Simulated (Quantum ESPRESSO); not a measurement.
# Al2Cu: valence-band photoemission

What would valence photoemission of Al2Cu look like, and what sets its shape?

Program: Quantum ESPRESSO 7.5. Level of theory: DFT, PBEsol, plane waves, ultrasoft GBRV pseudopotentials, scalar-relativistic, in the first sound run; inputs show where later runs differ. Results are calculated unless marked as measured.

## Step 1: Starting point

It takes space group I4/mcm (No. 140, tetragonal). Conventional cell: a = 6.067 Å, b = 6.067 Å, c = 4.877 Å, α = 90.00°, β = 90.00°, γ = 90.00°. Nearest to Cu lie 2 Cu at 2.44 Å and 8 Al at 2.59 Å. Nearest to Al lie 4 Cu at 2.59 Å and 1 Al at 2.71 Å. Farther neighbours are not listed.

As a file:

```cif
data_structure
_symmetry_space_group_name_H-M 'I4/mcm'
_symmetry_Int_Tables_number 140
_cell_length_a 6.0670
_cell_length_b 6.0670
_cell_length_c 4.8770
_cell_angle_alpha 90.000
_cell_angle_beta 90.000
_cell_angle_gamma 90.000
_cell_volume 179.52
loop_
_atom_site_label
_atom_site_type_symbol
_atom_site_symmetry_multiplicity
_atom_site_Wyckoff_symbol
_atom_site_fract_x
_atom_site_fract_y
_atom_site_fract_z
_atom_site_occupancy
Cu1 Cu 4 a 0.00000 0.00000 0.75000 1
Al1 Al 8 h 0.15810 0.34190 0.50000 1
```

## Step 2: The base run: self-consistent run

First the self-consistent run; potential, DOS and bands follow from it in later steps.

Input file scf.in:

```
&control
  calculation = 'scf'
  prefix = 'pes'
  outdir = './tmp'
  pseudo_dir = './pp'
  tprnfor = .true.
  tstress = .true.
/
&system
  ibrav = 0
  nat = 6
  ntyp = 2
  ecutwfc = 40.0
  ecutrho = 200.0
  occupations = 'smearing'
  nbnd = 41
  smearing = 'fd'
  degauss = 0.00367
/
&electrons
  conv_thr = 3.6e-08
  mixing_beta = 0.5
  electron_maxstep = 120
/
ATOMIC_SPECIES
Cu 63.5460 cu_pbesol_v1.2.uspp.F.UPF
Al 26.9815 al_pbesol_v1.uspp.F.UPF
CELL_PARAMETERS angstrom
 -3.033500000 3.033500000 2.438500000
 3.033500000 -3.033500000 2.438500000
 3.033500000 3.033500000 -2.438500000
ATOMIC_POSITIONS crystal
Cu 0.250000000 0.250000000 0.000000000
Cu 0.750000000 0.750000000 0.000000000
Al 0.341900000 0.158100000 0.500000000
Al 0.841900000 0.341900000 0.183800000
Al 0.658100000 0.841900000 0.500000000
Al 0.158100000 0.658100000 0.816200000
K_POINTS automatic
10 10 10 0 0 0
```

Started as:

```sh
$ OMP_NUM_THREADS=1 mpirun -n 4 pw.x -nk 4 -in scf.in > scf.out
```

The log of the run:

```text
Program PWSCF v.7.5 starts

     This program is part of the open-source Quantum ESPRESSO suite
     for quantum simulation of materials; please cite
         "P. Giannozzi et al., J. Phys.:Condens. Matter 21 395502 (2009);
         "P. Giannozzi et al., J. Phys.:Condens. Matter 29 465901 (2017);
         "P. Giannozzi et al., J. Chem. Phys. 152 154105 (2020);
          URL
     in publications or presentations arising from this work. More details at

     Parallel version (MPI & OpenMP), running on       4 processor cores
     Number of MPI processes:                 4
     Threads/MPI process:                     1

     MPI processes distributed on     1 nodes
     236372 MiB available memory on the printing compute node when the environment starts

     Current dimensions of program PWSCF are:
     Max number of different atomic species (ntypx) = 10
     Max number of k-points (npk) =  40000
     Max angular momentum in pseudopotentials (lmaxx) =  4
     Message from routine setup:
     using ibrav=0 with symmetry is DISCOURAGED, use correct ibrav instead

     K-points division:     npool     =       4
     Subspace diagonalization in iterative solution of the eigenvalue problem:
     a serial algorithm will be used

     G-vector sticks info
     --------------------
     sticks:   dense  smooth     PW     G-vecs:    dense   smooth      PW
     Sum        1177     951    313                28845    20695    4047

     Using Slab Decomposition

     bravais-lattice index     =            0
     lattice parameter (alat)  =       9.3251  a.u.
     unit-cell volume          =     605.7136 (a.u.)^3
     number of atoms/cell      =            6
     number of atomic types    =            2
     number of electrons       =        50.00
     number of Kohn-Sham states=           41
     kinetic-energy cutoff     =      40.0000  Ry
     charge density cutoff     =     200.0000  Ry
     scf convergence threshold =      3.6E-08
     mixing beta               =       0.5000
     number of iterations used =            8  plain     mixing
     Exchange-correlation= SLA  PW   PSX  PSC
                           (   1   4  10   8   0   0   0)

     celldm(1)=   9.325090  celldm(2)=   0.000000  celldm(3)=   0.000000
     celldm(4)=   0.000000  celldm(5)=   0.000000  celldm(6)=   0.000000

     crystal axes: (cart. coord. in units of alat)
               a(1) = (  -0.614738   0.614738   0.494161 )
               a(2) = (   0.614738  -0.614738   0.494161 )
               a(3) = (   0.614738   0.614738  -0.494161 )

     reciprocal axes: (cart. coord. in units 2 pi/alat)
               b(1) = (  0.000000  0.813355  1.011816 )
               b(2) = (  0.813355  0.000000  1.011816 )
               b(3) = (  0.813355  0.813355  0.000000 )

     PseudoPot. # 1 for Cu read from file:
     ./pp/cu_pbesol_v1.2.uspp.F.UPF
     Pseudo is Ultrasoft + core correction, Zval = 19.0
     Generated by new atomic code, or converted to UPF format
     Using radial grid of  867 points,  6 beta functions with:
                l(1) =   0
                l(2) =   0
                l(3) =   1
                l(4) =   1
                l(5) =   2
                l(6) =   2
     Q(r) pseudized with  8 coefficients,  rinner =    1.150   1.150   1.150
                                                       1.150   1.150

     PseudoPot. # 2 for Al read from file:
     ./pp/al_pbesol_v1.uspp.F.UPF
     Pseudo is Ultrasoft + core correction, Zval =  3.0
     Generated by new atomic code, or converted to UPF format
     Using radial grid of  893 points,  3 beta functions with:
                l(1) =   0
                l(2) =   1
                l(3) =   2
     Q(r) pseudized with  8 coefficients,  rinner =    0.900   0.900   0.900
                                                       0.900   0.900

     atomic species   valence    mass     pseudopotential
     Cu               19.00    63.54600     Cu( 1.00)
     Al                3.00    26.98150     Al( 1.00)

     16 Sym. Ops., with inversion, found ( 8 have fractional translation)

   Cartesian axes

     site n.     atom                  positions (alat units)
         1        Cu     tau(   1) = (   0.0000000   0.0000000   0.2470806  )
         2        Cu     tau(   2) = (  -0.0000000  -0.0000000   0.7412417  )
         3        Al     tau(   3) = (   0.1943800   0.4203576  -0.0000000  )
         4        Al     tau(   4) = (  -0.1943800   0.4203576   0.4941611  )
         5        Al     tau(   5) = (   0.4203576   0.1943800   0.4941611  )
         6        Al     tau(   6) = (   0.8091177   0.1943800  -0.0000000  )

     number of k points=   102  Fermi-Dirac smearing, width (Ry)=  0.0037

     Number of k-points >= 100: set verbosity='high' to print them.

     Dense  grid:    28845 G-vectors     FFT dimensions: (  48,  48,  45)

     Smooth grid:    20695 G-vectors     FFT dimensions: (  40,  40,  40)

     Estimated max dynamical RAM per process >      91.04 MB

     Estimated total dynamical RAM >     343.04 MB

     Initial potential from superposition of free atoms

     starting charge      47.9906, renormalised to      50.0000
     Starting wfcs are   42 randomized atomic wfcs

     total cpu time spent up to now is        3.2 secs

     per-process dynamical memory:    73.9 Mb

     Self-consistent Calculation

     iteration #  1     ecut=    40.00 Ry     beta= 0.50
     Davidson diagonalization with overlap
     ethr =  1.00E-02,  avg # of iterations =  6.0

     total cpu time spent up to now is       14.1 secs

     total energy              =    -824.72239479 Ry
     estimated scf accuracy    <      14.63250390 Ry

     iteration #  2     ecut=    40.00 Ry     beta= 0.50
     Davidson diagonalization with overlap
     ethr =  1.00E-02,  avg # of iterations =  3.0

     total cpu time spent up to now is       20.1 secs

     total energy              =    -832.56309310 Ry
     estimated scf accuracy    <      27.55678158 Ry

     iteration #  3     ecut=    40.00 Ry     beta= 0.50
     Davidson diagonalization with overlap
     ethr =  1.00E-02,  avg # of iterations =  2.0

     total cpu time spent up to now is       25.0 secs

     total energy              =    -833.52338632 Ry
     estimated scf accuracy    <       4.23515187 Ry

     iteration #  4     ecut=    40.00 Ry     beta= 0.50
     Davidson diagonalization with overlap
     ethr =  8.47E-03,  avg # of iterations =  1.4

     total cpu time spent up to now is       29.0 secs

     total energy              =    -833.91232818 Ry
     estimated scf accuracy    <       0.55618292 Ry

     iteration #  5     ecut=    40.00 Ry     beta= 0.50
     Davidson diagonalization with overlap
     ethr =  1.11E-03,  avg # of iterations =  1.6

     total cpu time spent up to now is       33.2 secs

     total energy              =    -833.68709321 Ry
     estimated scf accuracy    <       0.96528009 Ry

     iteration #  6     ecut=    40.00 Ry     beta= 0.50
     Davidson diagonalization with overlap
     ethr =  1.11E-03,  avg # of iterations =  1.5

     total cpu time spent up to now is       37.3 secs

     total energy              =    -833.72562338 Ry
     estimated scf accuracy    <       0.08756133 Ry

     iteration #  7     ecut=    40.00 Ry     beta= 0.50
     Davidson diagonalization with overlap
     ethr =  1.75E-04,  avg # of iterations =  4.3

     total cpu time spent up to now is       42.7 secs

     total energy              =    -833.75629425 Ry
     estimated scf accuracy    <       0.07467803 Ry

     iteration #  8     ecut=    40.00 Ry     beta= 0.50
     Davidson diagonalization with overlap
     ethr =  1.49E-04,  avg # of iterations =  1.1

     total cpu time spent up to now is       46.6 secs

     total energy              =    -833.74635578 Ry
     estimated scf accuracy    <       0.02865250 Ry

     iteration #  9     ecut=    40.00 Ry     beta= 0.50
     Davidson diagonalization with overlap
     ethr =  5.73E-05,  avg # of iterations =  2.2

     total cpu time spent up to now is       50.9 secs

     total energy              =    -833.75307746 Ry
     estimated scf accuracy    <       0.00936157 Ry

     iteration # 10     ecut=    40.00 Ry     beta= 0.50
     Davidson diagonalization with overlap
     ethr =  1.87E-05,  avg # of iterations =  2.0

     total cpu time spent up to now is       55.3 secs

     total energy              =    -833.75343772 Ry
     estimated scf accuracy    <       0.00164118 Ry

     iteration # 11     ecut=    40.00 Ry     beta= 0.50
     Davidson diagonalization with overlap
     ethr =  3.28E-06,  avg # of iterations =  4.0

     total cpu time spent up to now is       60.0 secs

     total energy              =    -833.75345279 Ry
     estimated scf accuracy    <       0.00041226 Ry

     iteration # 12     ecut=    40.00 Ry     beta= 0.50
     Davidson diagonalization with overlap
     ethr =  8.25E-07,  avg # of iterations =  1.4

     total cpu time spent up to now is       64.0 secs

     total energy              =    -833.75344407 Ry
     estimated scf accuracy    <       0.00013732 Ry

     iteration # 13     ecut=    40.00 Ry     beta= 0.50
     Davidson diagonalization with overlap
     ethr =  2.75E-07,  avg # of iterations =  1.1

     total cpu time spent up to now is       67.8 secs

     total energy              =    -833.75344370 Ry
     estimated scf accuracy    <       0.00002382 Ry

     iteration # 14     ecut=    40.00 Ry     beta= 0.50
     Davidson diagonalization with overlap
     ethr =  4.76E-08,  avg # of iterations =  2.0

     total cpu time spent up to now is       72.1 secs

     total energy              =    -833.75344674 Ry
     estimated scf accuracy    <       0.00000032 Ry

     iteration # 15     ecut=    40.00 Ry     beta= 0.50
     Davidson diagonalization with overlap
     ethr =  6.44E-10,  avg # of iterations =  2.5

     total cpu time spent up to now is       76.8 secs

     total energy              =    -833.75344673 Ry
     estimated scf accuracy    <       0.00000017 Ry

     iteration # 16     ecut=    40.00 Ry     beta= 0.50
     Davidson diagonalization with overlap
     ethr =  3.31E-10,  avg # of iterations =  2.0

     total cpu time spent up to now is       81.3 secs

     End of self-consistent calculation

     Number of k-points >= 100: set verbosity='high' to print the bands.

     the Fermi energy is     9.9854 ev

!    total energy              =    -833.75344674 Ry
     estimated scf accuracy    <          6.7E-09 Ry
     smearing contrib. (-TS)   =      -0.00117249 Ry
     internal energy E=F+TS    =    -833.75227425 Ry

     The total energy is F=E-TS. E is the sum of the following terms:
     one-electron contribution =    -849.10399717 Ry
     hartree contribution      =     444.31319104 Ry
     xc contribution           =     -93.73730661 Ry
     ewald contribution        =    -335.22416152 Ry

     convergence has been achieved in  16 iterations

     Forces acting on atoms (cartesian axes, Ry/au):

     atom    1 type  1   force =     0.00000000    0.00000000    0.00000000
     atom    2 type  1   force =     0.00000000    0.00000000    0.00000000
     atom    3 type  2   force =     0.00241031   -0.00241031   -0.00000000
     atom    4 type  2   force =    -0.00241031   -0.00241031   -0.00000000
     atom    5 type  2   force =    -0.00241031    0.00241031    0.00000000
     atom    6 type  2   force =     0.00241031    0.00241031    0.00000000

     Total force =     0.006817     Total SCF correction =     0.000021

     Computing stress (Cartesian axis) and pressure

          total   stress  (Ry/bohr**3)                   (kbar)     P=      -35.80
  -0.00024274   0.00000000   0.00000000          -35.71        0.00        0.00
   0.00000000  -0.00024274   0.00000000            0.00      -35.71        0.00
   0.00000000   0.00000000  -0.00024469            0.00        0.00      -36.00

     XML data file, charge density, pseudopotentials, collected wavefunctions

     Called by init_run:

     Called by electrons:

     Called by c_bands:

     Called by *egterg:

     Called by h_psi:
                                        0.00s GPU  (    1441 calls)

     General routines

     Parallel routines

=------------------------------------------------------------------------------=
   JOB DONE.
=------------------------------------------------------------------------------=
```

Run time: 85 s. Hardware: 4 MPI ranks of Intel Xeon Platinum 8488C (Sapphire Rapids), shared host; 5.6 min of CPU time.

This step gave:

* free energy: -11343.7935 eV
* Fermi energy: 9.985 eV
* pressure: -3.580 GPa

The run ends at a pressure of -3.58 GPa, with forces up to 0.088 eV/Å.

[end of part 1 of 14]

[Logs are printed without paths, hosts, clocks, repeated set-up lines and the standing remarks that a program may print on its own settings, such as how far it seeks lower states.]

[Hosts, paths, dates, database ids (printed as entryN), source tags and the programs' standing remarks are cut or masked in the printed files.]

[Maps of the electrostatic potential energy from the unnamed code leave out the sawtooth potential of an applied field or a dipole correction, so their vacuum need not be flat; work functions include it.]

[Peak lists hold at most the 14 tallest peaks of each spectrum; further lines can be left out.]
